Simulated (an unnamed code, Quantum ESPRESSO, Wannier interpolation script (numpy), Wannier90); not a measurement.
# free-standing triangular Ni monolayer, spacing 2.356 A in the unnamed code and in Quantum ESPRESSO with Wannier90, part 2 of 2

Aim: run one cell of free-standing triangular Ni monolayer, spacing 2.356 A through two programs and see how far the Hall conductivities agree.

unnamed code, and Quantum ESPRESSO with Wannier90; PBE, plane waves, spinors with spin–orbit coupling; Wannier interpolation.

So far. Step 4 (Berry-phase sums): On the meshes from coarse to fine the spin Hall component z:xy at 200 K reads 0.188, 0.199 and 0.194 (hbar/e) e²/h. The last step changes it by about 2 %, so at the Fermi energy the sum has settled for this model. Step 5 (SCF on spinors, Quantum ESPRESSO): The run ends ferromagnetic, in the typed pattern.

## Step 8: Wannier90

Level of this step: PBE plane-wave DFT on spinors with spin-orbit coupling, PseudoDojo norm-conserving fully relativistic potentials; Wannier functions (Wannier90).

Wannier90 first disentangles the subspace, then fixes the gauge.

File w.win:

```
num_wann = 18
num_bands = 81
exclude_bands = 1-8
dis_win_max = 35.11
dis_froz_max = 1.49
dis_num_iter = 200
dis_conv_tol = 1e-7
dis_mix_ratio = 0.8
num_iter = 200
conv_tol = 1e-6
conv_window = 4
num_print_cycles = 50
guiding_centres = true
spinors = true
spn_formatted = true
write_u_matrices = true
begin projections
f=0.000000,0.000000,0.500000:s;p;d
end projections
begin unit_cell_cart
ang
 2.35600000 0.00000000 0.00000000
 -1.17800000 2.04035600 0.00000000
 0.00000000 0.00000000 14.00000000
end unit_cell_cart
begin atoms_frac
Ni 0.00000000 0.00000000 0.50000000
end atoms_frac
mp_grid = 7 7 1
begin kpoints
 0.0000000000 0.0000000000 0.0000000000
 0.0000000000 0.1428571429 0.0000000000
 0.0000000000 0.2857142857 0.0000000000
 ... (the rest of the uniform mesh)
end kpoints
```

Command:

```sh
$ OMP_NUM_THREADS=1 mpirun -n 2 wannier90.x w > wannier90.out
```

The log of the run:

```text
[excerpt: banners, tables of k-points and intermediate centres left out]
                                    SYSTEM
                                    ------
                              Lattice Vectors (Ang)
                    a_1     2.356000   0.000000   0.000000
                    a_2    -1.178000   2.040356   0.000000
                    a_3     0.000000   0.000000  14.000000
                   Unit Cell Volume:      67.29910  (Ang^3)
                        Reciprocal-Space Vectors (Ang^-1)
                    b_1     2.666887   1.539728  -0.000000
[...]
 All done: wannier90 exiting
```

This step gave:

```
gauge-invariant spread : 11.95 Å²
diagonal spread        : 0.05393 Å²
off-diagonal spread    : 3.904 Å²
total spread           : 15.90 Å²
```

Interpolated by postw90 (geninterp) along a path through the zone, the model misses the run's bands near the Fermi energy by 27 meV r.m.s. (216 meV at most).

## Step 9: Berry-phase sums

The same sums are made on Wannier90's model.

A script takes Wannier90's subspace and gauge as they are, with no iterations of its own, and reads the exact spin matrices. Pairs of states closer than 0.02 eV are damped in the spin and orbital sums (the key broadening serves the optics alone). Meshes are rounded to multiples of the Wannier mesh, and the results are averaged over the point group, which imposes its zeros and equalities. The key l_leaves_out drops the listed p shells from the orbital operator. The cell holds 14.0 Å along the normal, vacuum included. Logs give S/cm of that cell; tables and results give the sheet's conductance, and components with a current or field along the normal have no meaning. The axis is that of the majority spin, which the programs print as a positive magnetization.

File berry.in:

```
seed = w
model = wannier90
reduce_mesh = true
fermi_energy = -1.51264
temperature = 200
threads = 2
electrons = 10
moments = 0.000 -0.000 0.801
meshes = 77 77 1  168 168 1  259 259 1
outer_window = -7.85 35.11
frozen_window = -7.85 1.49
l_leaves_out = 2  # p shells of the metals
broadening = 0.05
plane = -0.5 -0.5 -0.0  1 0 0  0 1 0
plane_points = 61
node_window = 0.2
node_mesh = 14
```

Command:

```sh
$ python berry.py berry.in
```

The log of the run:

```text
Wannier interpolation of Berry-phase quantities

 bands 81, functions 18, k-points 49 (7 7 1), neighbours 8
 states in the outer window: 52 to 80; frozen: 10 to 14
 subspace: Omega_I = 11.9455 A^2 [...]; least singular value of the projections 2.23e-01; [...]; share on the trial orbitals 0.9663
 total spread 15.9030 A^2
   n      centre (A)                     spread (A^2)
   1   -0.0078   -0.0027    7.7558     1.0712
   2    0.0189   -0.0012    6.2319     1.0806
   3   -0.0068    0.0060    6.2425     1.0724
   4    0.0172    0.0009    7.7686     1.0829
   5    0.5796   -0.0364    7.0021     1.3004
   6   -0.5946   -0.0063    6.9981     1.3283
[...]
sums are averaged over 24 operations of the point group (12 with time reversal)
 Fermi level of the model for 10 electrons at 200 K: -1.4941 eV (+19 meV from the typed one)
 model ready after 1 s

 anomalous Hall conductivity at the Fermi level (S/cm)
   mesh            T = 0: yz          zx          xy    |  T: yz          zx          xy       seconds   points summed
   77   77    1          0.0         0.0       -62.2  |         0.0         0.0       -56.8       1.4      5929
  168  168    1          0.0         0.0       -94.2  |         0.0         0.0       -64.2       0.7      2989
  259  259    1          0.0         0.0       -98.9  |         0.0         0.0       -62.5       1.5      6517
 mesh 77 77 1: spin Hall z:xy x:yz y:zx      50.1       1.3       1.9; orbital     563.2    -131.1    -176.3; Nernst   0.000   0.000  -0.068
 mesh 168 168 1: spin Hall z:xy x:yz y:zx      49.8       1.3       1.8; orbital     564.7    -131.2    -181.1; Nernst   0.000   0.000  -0.071
 mesh 259 259 1: spin Hall z:xy x:yz y:zx      49.1       1.3       1.9; orbital     564.4    -131.2    -181.2; Nernst   0.000   0.000  -0.077
 largest part removed by the averaging on the shifted mesh 77 77 1 (noise of model and mesh): ahc 0, shc 5, ohc 8

 at the Fermi level, T = 200 K: states below 10.000, density of states 1.751 /eV a cell
 anomalous Nernst conductivity yz zx xy (A/(m K)):     0.000     0.000    -0.077
 plasma energies xx yy zz (eV):    3.672    3.672    0.000
 spin moment of the model (muB):    0.000    0.000    0.796
 orbital moment about the atoms (muB):   0.0000   0.0000   0.0615
 spin Hall conductivity ((hbar/e) S/cm); rows current, columns field
   x         0.0        0.0        0.0
             0.0        0.0        1.3
             0.0       -1.9        0.0
   y         0.0        0.0       -1.3
             0.0        0.0        0.0
             1.9        0.0        0.0
   z         0.0       49.1        0.0
           -49.1        0.0        0.0
             0.0        0.0        0.0
 orbital (atom-centred) Hall conductivity ((hbar/e) S/cm); rows current, columns field
   x         0.0        0.0        0.0
             0.0        0.0     -131.2
             0.0      181.2        0.0
   y         0.0        0.0      131.2
             0.0        0.0        0.0
          -181.2        0.0        0.0
   z         0.0      564.4        0.0
          -564.4        0.0        0.0
             0.0        0.0        0.0
[...]
curvature map on 61 x 61 points: largest |Omega| x y z (A^2)        0.0        0.0       41.3

 touching points of neighbouring bands within 0.2 eV: 9 found (0 s; the search isn't exhaustive)
    k (fractional)              lower band  E-EF (eV)  Chern number
   0.3970  -0.0300   0.0000        9       0.097 line or unresolved
  -0.0487   0.4200   0.0000        9       0.067 line or unresolved
   0.0511   0.3720   0.0000        9       0.062 line or unresolved
   0.3722   0.0507   0.0000        9       0.062 line or unresolved
  -0.3096  -0.0287   0.0000       11       0.159 line or unresolved
  -0.0985  -0.2280   0.0000       11       0.136 line or unresolved
   0.3716  -0.4204   0.0000        9       0.066 line or unresolved
  -0.4010   0.3676   0.0000        9       0.092 line or unresolved
   0.3735  -0.3737   0.0000       10       0.192 line or unresolved

 done after 6 s
```

The job ended after 6.5 s (2 threads; peak memory 0.25 GiB; 10 s of CPU time).

The model follows the run's bands within 1.5 eV of the Fermi energy to 27 meV r.m.s. and 216 meV at worst, inside the 50 and 400 meV that were set as limits.

On the meshes from coarse to fine the Hall conductance at 200 K reads -0.205, -0.232 and -0.226 e²/h. The last step changes it by about 3 %.

On the meshes from coarse to fine the spin Hall component z:xy at 200 K reads 0.181, 0.180 and 0.177 (hbar/e) e²/h. The last step changes it by about 1 %, so at the Fermi energy the sum has settled for this model.

## Step 10: The two chains compared

Potentials: norm-conserving in the unnamed code, norm-conserving in Quantum ESPRESSO (the same PseudoDojo files). Cutoffs 1070 and 1129.3 eV, self-consistent meshes 10×10×1 and 10×10×1, smearing 0.05 and 0.05 eV.

| quantity | unnamed code | Quantum ESPRESSO |
| --- | --- | --- |
| Hall conductivity, xy (e²/h) | -0.203 | -0.226 |
| spin Hall conductivity ((hbar/e) e²/h) | 0.194 | 0.177 |
| miss along the path near the Fermi energy, r.m.s. (eV) | 0.02515 | 0.0269 |

The runs together. The anomalous Hall conductivity by shift of the Fermi energy, zero at the neutral filling:

| shift of the Fermi energy (eV) | unnamed code (e²/h) | Quantum ESPRESSO (e²/h) |
| --- | --- | --- |
| -1.50 | -1.31 | -1.20 |
| -1.40 | -1.36 | -1.41 |
| -1.30 | -0.5 | -0.478 |
| -1.20 | -0.798 | -0.8 |
| -1.10 | -2.03 | -2.60 |
| -1.00 | -1.72 | -1.82 |
| -0.90 | 0.288 | 0.134 |
| -0.80 | -0.585 | -1.22 |
| -0.65 | -0.506 | -0.565 |
| -0.55 | -0.439 | -0.547 |
| -0.45 | -0.138 | -0.26 |
| -0.35 | 0.361 | 0.223 |
| -0.25 | 1.31 | 1.40 |
| -0.15 | 0.154 | 0.121 |
| -0.05 | -0.009 | -0.066 |
| 0.00 | -0.203 | -0.226 |
| 0.05 | 0.105 | 0.136 |
| 0.15 | 1.73 | 1.32 |
| 0.25 | 1.13 | 0.817 |
| 0.35 | 1.88 | 1.55 |
| 0.45 | 2.26 | 2.23 |
| 0.55 | 1.06 | 0.718 |
| 0.65 | 0.645 | 0.43 |
| 0.80 | 0.393 | 0.317 |
| 0.90 | 0.274 | 0.246 |
| 1.00 | 0.202 | 0.195 |
| 1.10 | 0.156 | 0.157 |
| 1.20 | 0.125 | 0.127 |
| 1.30 | 0.102 | 0.104 |
| 1.40 | 0.084 | 0.085 |
| 1.50 | 0.07 | 0.07 |

## Step 11: A check by hand

The log gives -62.5 S/cm for a cell 14.00 Å high. A sheet's conductance is that value times the height: -62.5 S/cm × 14.00×10⁻⁸ cm = -0.875×10⁻⁵ S. One quantum is e²/h = 3.874×10⁻⁵ S, so the sheet carries -0.226 e²/h, whatever the vacuum.

## Step 12: Results

| Quantity | Value |
| --- | --- |
| Hall conductivity, xy, the unnamed code | -0.203 e²/h |
| Hall conductivity, xy, Quantum ESPRESSO | -0.226 e²/h |
| spin Hall conductivity, the unnamed code | 0.194 (hbar/e) e²/h |
| spin Hall conductivity, Quantum ESPRESSO | 0.177 (hbar/e) e²/h |

In words: The Hall conductivities, -0.203 and -0.226, differ by 10 % of the larger. The spin Hall conductivities, 0.194 and 0.177, differ by 8.8 % of the larger. In doubt for the unnamed code: the spin Hall value (on the coarsest mesh the averaging over the point group removed a part that isn't small against it). A shift of the Fermi energy by ±0.1 eV moves the largest component of the unnamed-code model between -0.203 and 1.10 e²/h, so doping, disorder or another functional can change it much. Over the scan the two curves (xy) lie furthest apart at a shift of -0.75 eV (-0.359 against -1.07), which is 27 % of the larger curve's peak. Both models are summed by one script on like meshes, so this tests the states and the Wannier functions, not the sum. The spin operators differ too: projected for the unnamed code, exact for Quantum ESPRESSO. The self-consistent runs give net moments of 0.72 and 0.72 μB a cell. In the results only the spin Hall component with the spin along the moments is given; where spin–orbit splittings are small, it also hangs on the damping of close pairs (0.02 eV here). Only the intrinsic part is computed; wherever there are carriers, scattering adds side-jump and skew parts of either sign. The typed magnetic state was kept; it was not shown to be the lowest, and a real sample may order otherwise. The atoms were not relaxed.

[Logs and program files are shortened in this print: banners, set-up blocks, solver, clock and traceback lines can be left out without a mark of their own.]

[Logs are printed without paths, hosts, clocks, repeated set-up lines and the standing remarks that a program may print on its own settings, such as how far it seeks lower states.]

[Hosts, paths, dates, database ids (printed as entryN), source tags and the programs' standing remarks are cut or masked in the printed files.]

[Where a cell is said to come from a database of computed structures, the database is the Materials Project.]

[Lattice constants of own cells that a recipe calls measured were typed without a cited source.]

[This study's Quantum ESPRESSO runs used version 7.5.]
